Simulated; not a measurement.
# A low-energy model for Rb2WCl6 (started from the K2PtCl6 type) (Fm-3m): bands, U and J, part 2 of 2

Wanted: the parameters of a Hubbard-Kanamori model for Rb2WCl6 (started from the K2PtCl6 type) (Fm-3m).

Non-magnetic LDA, then constrained RPA, plane waves, PAW.

So far: Starting point; LDA bands and orbital weights.

The structure was built from a prototype and need not be the compound's stable phase.

## 3. Constrained RPA: W t2g, bands v1 to c2, 2×2×2 mesh, medium accuracy

Constrained RPA screens the interaction with every transition except those inside the target bands, which a later many-body model would treat itself.

This step: constrained RPA on LDA, plane waves, PAW.

The input, input.yaml:

```yaml
crystal:
  lattice:
    - [4.76752487, 4.76752487, 0.0]
    - [0.0, 4.76752487, 4.76752487]
    - [4.76752487, 0.0, 4.76752487]
  atoms:
    - { symbol: Rb, position: [0.25, 0.25, 0.25] }
    - { symbol: Rb, position: [0.75, 0.75, 0.75] }
    - { symbol: W, position: [0.0, 0.0, 0.0] }
    - { symbol: Cl, position: [0.2456832692, 0.2456832692, 0.7543167308] }
    - { symbol: Cl, position: [0.7543167308, 0.7543167308, 0.2456832692] }
    - { symbol: Cl, position: [0.2456832692, 0.7543167308, 0.2456832692] }
    - { symbol: Cl, position: [0.7543167308, 0.2456832692, 0.7543167308] }
    - { symbol: Cl, position: [0.7543167308, 0.2456832692, 0.2456832692] }
    - { symbol: Cl, position: [0.2456832692, 0.7543167308, 0.7543167308] }
kpoints:
  mp_grid: { grid: [4, 4, 4] }
hamiltonian:
  xc: lda
scf:
  occupations: { method: gaussian, width: 0.08 }
  n_extra_bands: 19
  max_iter: 150
  lower_state_search: "off"
output:
  crpa:
    kmesh: [2, 2, 2]
    target_bands: [v1, c2]
    projections: [{ species: W, l: d, shell: 5, orbitals: [dxz, dyz, dxy] }]
  local_orbitals:
    kmesh: [4, 4, 4]
    orbitals: [{ species: W, l: d, shell: 5, orbitals: [dxz, dyz, dxy] }]
    window: { bands: [v1, c2] }
    seedname: lo
```

Run with:

```
$ dft run input.yaml --threads 4 --pin off --max-ram 14745MiB --backend cpu --events-out ev --progress --plain --runs-dir out
```

Numbers of over 12 decimals in the logs are rounded to 6 here.

The log of the run:

```text
[...]
Crystal: 9 atoms, lattice volume = 216.725 Å³
Basis set: ecut = 420 eV, 4279 PW (Γ)
Bands: 56, of which v1, the nominal top of the filled ones, is band 37 counted from 1 (36 counted from 0)
Symmetry: 48 space group operations
[...]
k-points: 8 of 64
[...]
SCF iter   1: F=—  HF=-22748.178916 eV  |F-HF|=—  |Δ(HF+E_count)|=         —  Δρ=7.17e-3  dr2=1.32e-1  ethr=1.77e-3  ⟨swp⟩=6.5  Hψ=2102  notcnv=0  defer=57
[...]
SCF iter   7: F=-22748.144885 eV  HF=-22748.144885 eV  |F-HF|=2.29e-10  |Δ(HF+E_count)|=   1.47e-8  Δρ=1.97e-6  dr2=1.19e-8  ethr=1.35e-10  ⟨swp⟩=13.2  Hψ=2017  notcnv=0
SCF 1 converged in 7 iterations: F = -22748.144885 eV  dr2 = 1.19e-8
[...]
NSCF: frozen V_eff on 11 k-points
[...]
cRPA screening: q 1/8
cRPA screening: q 2/8
cRPA screening: q 6/8 (q-point 4)
SCF converged after 7 iterations
Free energy (F): -22748.144885 eV
[...]
Internal energy: -22748.120794 eV  (E = F + TS)
E sigma→0 (E₀):  -22748.132839 eV
Entropy (-TS):   -0.024091 eV (-2.677 meV/atom)
Fermi energy:    6.605164 eV
[...]
--- Band table (eV; the first three rows and the last of 8) ---
  k-point 0: bands = [... 33 lower, 4.0007, 4.0007, 4.0007, 6.3474, 6.3474, 6.3474, 9.7936, 10.2370, ... 15 higher]
  k-point 1: bands = [... 33 lower, 3.7378, 3.7378, 3.8460, 6.4698, 6.5532, 6.5532, 10.0679, 10.0679, ... 15 higher]
  k-point 2: bands = [... 33 lower, 3.5894, 3.6207, 3.6207, 6.5539, 6.7123, 6.7123, 9.9020, 9.9020, ... 15 higher]
  k-point 7: bands = [... 33 lower, 3.2110, 3.5719, 3.5719, 6.7015, 6.7015, 7.0900, 9.2402, 10.0093, ... 15 higher]
--- cRPA (band scheme, projected local orbitals): target bands 37..39 (1-based), 3 Wannier function(s), 2×2×2 mesh, 78 bands' worth read of 83 solved, ecut_chi 136.0 eV, v(q+G=0) probe_charge, pair densities all_electron ---
  bands read: the sum over 78 bands ends inside a degenerate multiplet in 1 slot, whose members it reads at an even weight; the widest, k=0: bands 77 to 79 (counted from 1) at 2/3 each
  χ-basis size per q: N_G = 749..790
  window electrons = 2.0000, filled by tetrahedron_uncorrected; constrained ε̄⁻¹(q = 0, 0) head = 0.274969; min gauge Gram eig = 0.6833
  Kanamori averages over each shell's own Wannier functions (sites counted from 0, functions from 1):
    Site 2, 5D, 3 of 5 d orbitals (Wannier functions 1, 2, 3; wannier90's mr 2, 3, 5):
      screened: U = 3.1548 eV, U' = 2.6008 eV, J = 0.2358 eV
      screened, to within: U = 5.3e-3 eV, U' = 5.3e-3 eV, J = 3.5e-4 eV
      bare: V = 9.9388 eV, V' = 9.1466 eV, J = 0.3363 eV
  Hermiticity witness max|P − P†| over intra, direct and exchange elements: 1.15e-14 eV (screened), 1.03e-26 eV (bare)
  Reality witness max|Im| over intra, direct and exchange elements: 2.85e-17 eV (screened), 8.54e-17 eV (bare)
```

Wall time 24 s (4 threads of Arm Neoverse V1, shared host); peak memory 0.95 GiB.

This step gave:

* U: 3.155 eV
* U prime (inter-orbital): 2.601 eV
* J: 0.2358 eV
* bare V: 9.939 eV
* bare J: 0.3363 eV
* stated bound on U: 0.005273 eV
* U over bare V: 0.3174
* electrons in the window: 2.000
* head of the constrained inverse dielectric matrix: 0.2750
* least eigenvalue of the projection's overlap: 0.6833
* target functions: 3
* bands in the sums: 78
* r.m.s. miss of the model bands: 0.001394 eV
* width of the target bands: 0.8031 eV
* weight of the projected orbitals in the window: 0.7027

On the W t2g shell, screening brings the on-site interaction from 9.9 eV down to U = 3.15 eV.

Kanamori averages over each shell's functions. Crpa shells, by row:

| site | element | shell | orbitals | U (eV) | U' (eV) | J (eV) | bare V (eV) | bare V' (eV) | bare J (eV) | bound on U (eV) |
| --- | --- | --- | --- | --- | --- | --- | --- | --- | --- | --- |
| 3 | W | 5D | 3 | 3.155 | 2.601 | 0.2358 | 9.939 | 9.147 | 0.3363 | 0.005273 |

Density-density elements U_iijj, eV. U matrix, by row:

| orbital | W3 dxz | W3 dyz | W3 dxy |
| --- | --- | --- | --- |
| W3 dxz | 3.155 | 2.601 | 2.601 |
| W3 dyz | 2.601 | 3.155 | 2.601 |
| W3 dxy | 2.601 | 2.601 | 3.155 |

Exchange elements U_ijji, eV. J matrix, by row:

| orbital | W3 dxz | W3 dyz | W3 dxy |
| --- | --- | --- | --- |
| W3 dxz | - | 0.236 | 0.236 |
| W3 dyz | 0.236 | - | 0.236 |
| W3 dxy | 0.236 | 0.236 | - |

Projected local orbitals of the target window. The electronic bands at the labelled points (eV, zero at the Fermi level; # counts the bands kept):

| point | #1 | #2 | #3 |
| --- | --- | --- | --- |
| Γ | -0.26 | -0.26 | -0.26 |
| halfway | -0.29 | 0.14 | 0.14 |
| X | -0.32 | 0.49 | 0.49 |
| halfway | -0.26 | 0.45 | 0.46 |
| U | -0.12 | 0.36 | 0.40 |
| jump to K | -0.12 | 0.36 | 0.40 |
| halfway | -0.07 | 0.02 | 0.03 |
| Γ | -0.26 | -0.26 | -0.26 |
| halfway | -0.14 | -0.05 | -0.05 |
| L | -0.05 | 0.11 | 0.11 |
| halfway | 0.04 | 0.10 | 0.30 |
| W | 0.10 | 0.10 | 0.48 |
| halfway | -0.19 | 0.37 | 0.49 |
| X | -0.32 | 0.49 | 0.49 |

The same for Kohn-Sham, solved directly:

| point | #1 | #2 | #3 |
| --- | --- | --- | --- |
| Γ | -0.26 | -0.26 | -0.26 |
| X | -0.32 | 0.49 | 0.49 |
| U | -0.12 | 0.35 | 0.40 |
| K | -0.12 | 0.35 | 0.40 |
| Γ | -0.26 | -0.26 | -0.26 |
| L | -0.05 | 0.11 | 0.11 |
| W | 0.10 | 0.10 | 0.48 |
| X | -0.32 | 0.49 | 0.49 |

The first set of electronic bands as a text plot (rows in eV):

```
    0.5 |           ****                                 ********
    0.4 |         **   **
    0.4 |                **                             *     *
    0.4 |                **                            *
    0.3 |        *         *                                 *
    0.3 |                                             *
    0.3 |       *          **                               *
    0.2 |                                            *
    0.2 |                   ***
    0.2 |                                           *      *
    0.1 |      *                                   *
    0.1 |                    ***                ***********
    0.1 |                      *               *       **
    0.0 |    **              ** *             *      **    *
    0.0 |                   *  *             *      *
    0.0 |                  *     *                **
   -0.1 |                       **          * ****
   -0.1 |   *                     **       * *              *
   -0.1 |                 *      ***        *                *
   -0.2 |  *             *          *     **
   -0.2 |               *         ***    **
   -0.2 | *                         **  **                    *
   -0.3 |******        *             ****
   -0.3 |      ********                                        **
         Γ           X  U|K            Γ         L        W     X
```

Onsite levels, by row:

| orbital | level less Fermi level (eV) |
| --- | --- |
| W3 dxz | 0.0969 |
| W3 dyz | 0.0969 |
| W3 dxy | 0.0969 |

Largest distinct elements between sites. Hoppings, by row:

| from | to | cell | distance (Å) | t (eV) |
| --- | --- | --- | --- | --- |
| W3 dyz | W3 dyz | 0 -1 0 | 6.742 | -0.097 |
| W3 dyz | W3 dxy | -1 1 0 | 6.742 | -0.0122 |
| W3 dyz | W3 dyz | 1 -1 -1 | 9.535 | 0.0055 |
| W3 dxy | W3 dxy | -2 0 0 | 13.48 | -0.0053 |
| W3 dyz | W3 dyz | 1 0 0 | 6.742 | 0.0045 |
| W3 dxy | W3 dxz | 0 -1 2 | 11.68 | 5.00e-4 |
| W3 dxz | W3 dxy | 0 2 0 | 13.48 | 3.00e-4 |
| W3 dyz | W3 dyz | 1 -1 1 | 9.535 | 3.00e-4 |
| W3 dyz | W3 dyz | 1 -2 2 | 15.08 | 1.00e-4 |
| W3 dxz | W3 dxz | -2 2 2 | 19.07 | 0 |
| W3 dxy | W3 dxy | -1 -1 3 | 16.52 | 0 |
| W3 dyz | W3 dxz | -1 1 0 | 6.742 | 0 |

## 4. Constrained RPA: W t2g + anion p, bands v19 to c2, 2×2×2 mesh, medium accuracy

input.yaml, as its differences from that of step 3:

```diff
@@ -27,8 +27,12 @@
     kmesh: [2, 2, 2]
-    target_bands: [v1, c2]
-    projections: [{ species: W, l: d, shell: 5, orbitals: [dxz, dyz, dxy] }]
+    target_bands: [v19, c2]
+    projections:
+      - { species: W, l: d, shell: 5, orbitals: [dxz, dyz, dxy] }
+      - { species: Cl, l: p, shell: 3 }
   local_orbitals:
     kmesh: [4, 4, 4]
-    orbitals: [{ species: W, l: d, shell: 5, orbitals: [dxz, dyz, dxy] }]
-    window: { bands: [v1, c2] }
+    orbitals:
+      - { species: W, l: d, shell: 5, orbitals: [dxz, dyz, dxy] }
+      - { species: Cl, l: p, shell: 3 }
+    window: { bands: [v19, c2] }
     seedname: lo
```

The log of the run:

```text
[...]
Crystal: 9 atoms, lattice volume = 216.725 Å³
Basis set: ecut = 420 eV, 4279 PW (Γ)
Bands: 56, of which v1, the nominal top of the filled ones, is band 37 counted from 1 (36 counted from 0)
Symmetry: 48 space group operations
[...]
k-points: 8 of 64
[...]
SCF iter   1: F=—  HF=-22748.178916 eV  |F-HF|=—  |Δ(HF+E_count)|=         —  Δρ=7.17e-3  dr2=1.32e-1  ethr=1.77e-3  ⟨swp⟩=6.5  Hψ=2102  notcnv=0  defer=57
[...]
SCF iter   7: F=-22748.144885 eV  HF=-22748.144885 eV  |F-HF|=2.29e-10  |Δ(HF+E_count)|=   1.47e-8  Δρ=1.97e-6  dr2=1.19e-8  ethr=1.35e-10  ⟨swp⟩=13.2  Hψ=2017  notcnv=0
SCF 1 converged in 7 iterations: F = -22748.144885 eV  dr2 = 1.19e-8
[...]
cRPA screening: q 1/8
cRPA screening: q 2/8
cRPA screening: q 5/8 (q-point 4)
cRPA screening: q 8/8
SCF converged after 7 iterations
Free energy (F): -22748.144885 eV
[...]
Internal energy: -22748.120794 eV  (E = F + TS)
E sigma→0 (E₀):  -22748.132839 eV
Entropy (-TS):   -0.024091 eV (-2.677 meV/atom)
Fermi energy:    6.605164 eV
[...]
--- Band table (eV; the first three rows and the last of 8) ---
  k-point 0: bands = [... 33 lower, 4.0007, 4.0007, 4.0007, 6.3474, 6.3474, 6.3474, 9.7936, 10.2370, ... 15 higher]
  k-point 1: bands = [... 33 lower, 3.7378, 3.7378, 3.8460, 6.4698, 6.5532, 6.5532, 10.0679, 10.0679, ... 15 higher]
  k-point 2: bands = [... 33 lower, 3.5894, 3.6207, 3.6207, 6.5539, 6.7123, 6.7123, 9.9020, 9.9020, ... 15 higher]
  k-point 7: bands = [... 33 lower, 3.2110, 3.5719, 3.5719, 6.7015, 6.7015, 7.0900, 9.2402, 10.0093, ... 15 higher]
[...]
χ-basis size per q: N_G = 749..790
[...]
Each shell's averages of U are screened by what lies outside the whole window alone: parameters of one model of all the shells.
    Site 2, 5D, 3 of 5 d orbitals (Wannier functions 1, 2, 3; wannier90's mr 2, 3, 5):
      screened: U = 4.6140 eV, U' = 3.8190 eV, J = 0.3763 eV
      screened, to within: U = 6.6e-3 eV, U' = 6.6e-3 eV, J = 5.7e-4 eV
      bare: V = 12.6012 eV, V' = 11.5431 eV, J = 0.5135 eV
    Site 3, 3P, 3 of 3 p orbitals (Wannier functions 4, 5, 6; wannier90's mr 1, 2, 3):
      screened: U = 5.7329 eV, U' = 4.7000 eV, J = 0.4826 eV
      screened, to within: U = 9.2e-3 eV, U' = 9.2e-3 eV, J = 8.8e-4 eV
      bare: V = 13.5440 eV, V' = 12.0146 eV, J = 0.7188 eV
    Site 4, 3P, 3 of 3 p orbitals (Wannier functions 7, 8, 9; wannier90's mr 1, 2, 3):
      screened: U = 5.7329 eV, U' = 4.7000 eV, J = 0.4826 eV
      screened, to within: U = 9.2e-3 eV, U' = 9.2e-3 eV, J = 8.8e-4 eV
      bare: V = 13.5440 eV, V' = 12.0146 eV, J = 0.7188 eV
    Site 5, 3P, 3 of 3 p orbitals (Wannier functions 10, 11, 12; wannier90's mr 1, 2, 3):
      screened: U = 5.7329 eV, U' = 4.7000 eV, J = 0.4826 eV
      screened, to within: U = 9.2e-3 eV, U' = 9.2e-3 eV, J = 8.8e-4 eV
      bare: V = 13.5440 eV, V' = 12.0146 eV, J = 0.7188 eV
    Site 6, 3P, 3 of 3 p orbitals (Wannier functions 13, 14, 15; wannier90's mr 1, 2, 3):
      screened: U = 5.7329 eV, U' = 4.7000 eV, J = 0.4826 eV
      screened, to within: U = 9.2e-3 eV, U' = 9.2e-3 eV, J = 8.8e-4 eV
      bare: V = 13.5440 eV, V' = 12.0146 eV, J = 0.7188 eV
    Site 7, 3P, 3 of 3 p orbitals (Wannier functions 16, 17, 18; wannier90's mr 1, 2, 3):
      screened: U = 5.7329 eV, U' = 4.7000 eV, J = 0.4826 eV
      screened, to within: U = 9.2e-3 eV, U' = 9.2e-3 eV, J = 8.8e-4 eV
      bare: V = 13.5440 eV, V' = 12.0146 eV, J = 0.7188 eV
    Site 8, 3P, 3 of 3 p orbitals (Wannier functions 19, 20, 21; wannier90's mr 1, 2, 3):
      screened: U = 5.7329 eV, U' = 4.7000 eV, J = 0.4826 eV
      screened, to within: U = 9.2e-3 eV, U' = 9.2e-3 eV, J = 8.8e-4 eV
      bare: V = 13.5440 eV, V' = 12.0146 eV, J = 0.7188 eV
[...]
```

The job ended after 2.1 min (4 threads; peak memory 1.5 GiB).

Numbers from this step:

- U: 4.614 eV
- U prime (inter-orbital): 3.819 eV
- J: 0.3763 eV
- bare V: 12.60 eV
- bare J: 0.5135 eV
- stated bound on U: 0.006565 eV
- U over bare V: 0.3662
- electrons in the window: 38.00
- head of the constrained inverse dielectric matrix: 0.3331
- least eigenvalue of the projection's overlap: 0.6172
- target functions: 21
- bands in the sums: 78
- r.m.s. miss of the model bands: 1.94e-4 eV
- width of the target bands: 7.742 eV
- weight of the projected orbitals in the window: 0.9560

On the W t2g shell, screening brings the on-site interaction from 12.6 eV down to U = 4.61 eV.

Kanamori averages over each shell's functions. Crpa shells, by row:

| site | element | shell | orbitals | U (eV) | U' (eV) | J (eV) | bare V (eV) | bare V' (eV) | bare J (eV) | bound on U (eV) |
| --- | --- | --- | --- | --- | --- | --- | --- | --- | --- | --- |
| 3 | W | 5D | 3 | 4.614 | 3.819 | 0.3763 | 12.6 | 11.54 | 0.5135 | 0.006565 |
| 4 | Cl | 3P | 3 | 5.733 | 4.7 | 0.4826 | 13.54 | 12.01 | 0.7188 | 0.009166 |
| 5 | Cl | 3P | 3 | 5.733 | 4.7 | 0.4826 | 13.54 | 12.01 | 0.7188 | 0.009166 |
| 6 | Cl | 3P | 3 | 5.733 | 4.7 | 0.4826 | 13.54 | 12.01 | 0.7188 | 0.009166 |
| 7 | Cl | 3P | 3 | 5.733 | 4.7 | 0.4826 | 13.54 | 12.01 | 0.7188 | 0.009166 |
| 8 | Cl | 3P | 3 | 5.733 | 4.7 | 0.4826 | 13.54 | 12.01 | 0.7188 | 0.009166 |
| 9 | Cl | 3P | 3 | 5.733 | 4.7 | 0.4826 | 13.54 | 12.01 | 0.7188 | 0.009166 |

Projected local orbitals of the target window. Electronic bands along the path, in eV, zero at the Fermi level; # counts the bands kept:

| point | #16 | #17 | #18 | #19 | #20 | #21 |
| --- | --- | --- | --- | --- | --- | --- |
| Γ | -2.60 | -2.60 | -2.60 | -0.26 | -0.26 | -0.26 |
| halfway | -3.00 | -3.00 | -2.62 | -0.29 | 0.14 | 0.14 |
| X | -3.19 | -3.19 | -2.64 | -0.32 | 0.49 | 0.49 |
| halfway | -3.32 | -3.18 | -2.69 | -0.26 | 0.45 | 0.46 |
| U | -3.39 | -3.15 | -2.82 | -0.12 | 0.35 | 0.40 |
| jump to K | -3.39 | -3.15 | -2.82 | -0.12 | 0.35 | 0.40 |
| halfway | -2.95 | -2.93 | -2.81 | -0.06 | 0.02 | 0.03 |
| Γ | -2.60 | -2.60 | -2.60 | -0.26 | -0.26 | -0.26 |
| halfway | -2.87 | -2.87 | -2.76 | -0.14 | -0.05 | -0.05 |
| L | -3.02 | -2.98 | -2.98 | -0.05 | 0.11 | 0.11 |
| halfway | -3.13 | -3.08 | -3.02 | 0.04 | 0.10 | 0.30 |
| W | -3.39 | -3.03 | -3.03 | 0.10 | 0.10 | 0.48 |
| halfway | -3.34 | -3.28 | -2.74 | -0.19 | 0.37 | 0.49 |
| X | -3.19 | -3.19 | -2.64 | -0.32 | 0.49 | 0.49 |

The same for Kohn-Sham, solved directly:

| point | #16 | #17 | #18 | #19 | #20 | #21 |
| --- | --- | --- | --- | --- | --- | --- |
| Γ | -2.60 | -2.60 | -2.60 | -0.26 | -0.26 | -0.26 |
| X | -3.19 | -3.19 | -2.64 | -0.32 | 0.49 | 0.49 |
| U | -3.39 | -3.15 | -2.82 | -0.12 | 0.35 | 0.40 |
| K | -3.39 | -3.15 | -2.82 | -0.12 | 0.35 | 0.40 |
| Γ | -2.60 | -2.60 | -2.60 | -0.26 | -0.26 | -0.26 |
| L | -3.02 | -2.98 | -2.98 | -0.05 | 0.11 | 0.11 |
| W | -3.39 | -3.03 | -3.03 | 0.10 | 0.10 | 0.48 |
| X | -3.19 | -3.19 | -2.64 | -0.32 | 0.49 | 0.49 |

Onsite levels, by row:

| orbital | level less Fermi level (eV) |
| --- | --- |
| W3 dxz | -1.387 |
| W3 dyz | -1.387 |
| W3 dxy | -1.387 |
| Cl4 pz | -3.793 |
| Cl4 px | -3.793 |
| Cl4 py | -5.163 |
| Cl5 pz | -3.793 |
| Cl5 px | -3.793 |
| Cl5 py | -5.163 |
| Cl6 pz | -3.793 |
| Cl6 px | -5.163 |
| Cl6 py | -3.793 |
| Cl7 pz | -3.793 |
| Cl7 px | -5.163 |
| Cl7 py | -3.793 |
| Cl8 pz | -5.163 |
| Cl8 px | -3.793 |
| Cl8 py | -3.793 |
| Cl9 pz | -5.163 |
| Cl9 px | -3.793 |
| Cl9 py | -3.793 |

Largest distinct elements between sites. Hoppings, by row:

| from | to | cell | distance (Å) | t (eV) |
| --- | --- | --- | --- | --- |
| W3 dyz | Cl8 py | -1 0 0 | 2.343 | -1.222 |
| Cl4 py | Cl5 py | -1 -1 1 | 4.685 | 0.859 |
| Cl9 py | Cl5 pz | 0 0 0 | 3.429 | -0.265 |
| Cl4 py | Cl7 py | -1 0 0 | 3.313 | 0.2449 |
| Cl5 py | Cl6 px | 0 0 0 | 3.429 | 0.2171 |
| Cl9 px | Cl7 pz | -1 1 0 | 3.313 | -0.2148 |
| Cl9 py | Cl8 py | -1 1 1 | 4.685 | -0.1888 |
| Cl8 pz | Cl5 pz | 0 0 0 | 3.429 | 0.1814 |
| Cl4 py | Cl7 px | -1 0 0 | 3.313 | 0.1084 |
| Cl6 py | Cl9 py | 0 0 -1 | 3.313 | -0.0764 |
| Cl6 py | Cl8 py | 0 0 0 | 3.429 | -0.0512 |
| Cl4 pz | W3 dyz | 1 0 0 | 5.349 | 0.0425 |

## 5. The windows together

Times are wall times on 4 threads of Arm Neoverse V1, shared host, good to a factor of about two.

| target | bands | functions | width (eV) | bare V (eV) | U (eV) | U′ (eV) | J (eV) | U/V | time |
| --- | --- | --- | --- | --- | --- | --- | --- | --- | --- |
| W t2g | v1–c2 | 3 | 0.80 | 9.94 | 3.15 | 2.60 | 0.24 | 0.32 | 24 s |
| W t2g + anion p | v19–c2 | 21 | 7.74 | 12.60 | 4.61 | 3.82 | 0.38 | 0.37 | 2.1 min |

## 6. What came out

```
W t2g           : U 3.15 eV, U′ 2.60 eV, J 0.24 eV, bare V 9.9 eV
W t2g + anion p : U 4.61 eV, U′ 3.82 eV, J 0.38 eV, bare V 12.6 eV
method          : constrained RPA on non-magnetic LDA, 2×2×2 mesh, static; search for lower states off
```

What this shows: For W t2g, screening cuts the on-site interaction from 9.94 eV to 3.15 eV (32 %), while J goes only from 0.34 eV to 0.24 eV: the monopole is screened far more than the multipoles. U − 2J differs from U′ by +0.08 eV, so the Kanamori relation holds well. U is 3.9 times the width of the target bands. With the window W t2g + anion p U becomes 4.61 eV and the bare V 12.60 eV, so U/V goes from 0.32 to 0.37. The parent state is non-magnetic and the interaction static (zero frequency); U depends on the window and the orbitals, so it belongs to this model alone. The bands cross the Fermi level under this constraint, which need not be the crystal's state: magnetic order, correlation or a lattice distortion may open a gap. Spin-orbit coupling, which is strong for atoms this heavy, is left out. A window that holds the anion p bands defines a model with explicit ligands; its U belongs to that model and is not the U of DFT+U. Coarse meshes can leave U off its limit, most where the target bands are metallic.

[Paths, hosts, dates, memory and timing lines, banners, echoed tables and standing remarks are left out of the program output.]

[Logs are printed without paths, hosts, clocks, repeated set-up lines and the standing remarks that a program may print on its own settings, such as how far it seeks lower states.]

[Runs of the session that timed out or met a known fault of the program may be left out.]

[Hosts, paths, dates, database ids (printed as entryN), source tags and the programs' standing remarks are cut or masked in the printed files.]
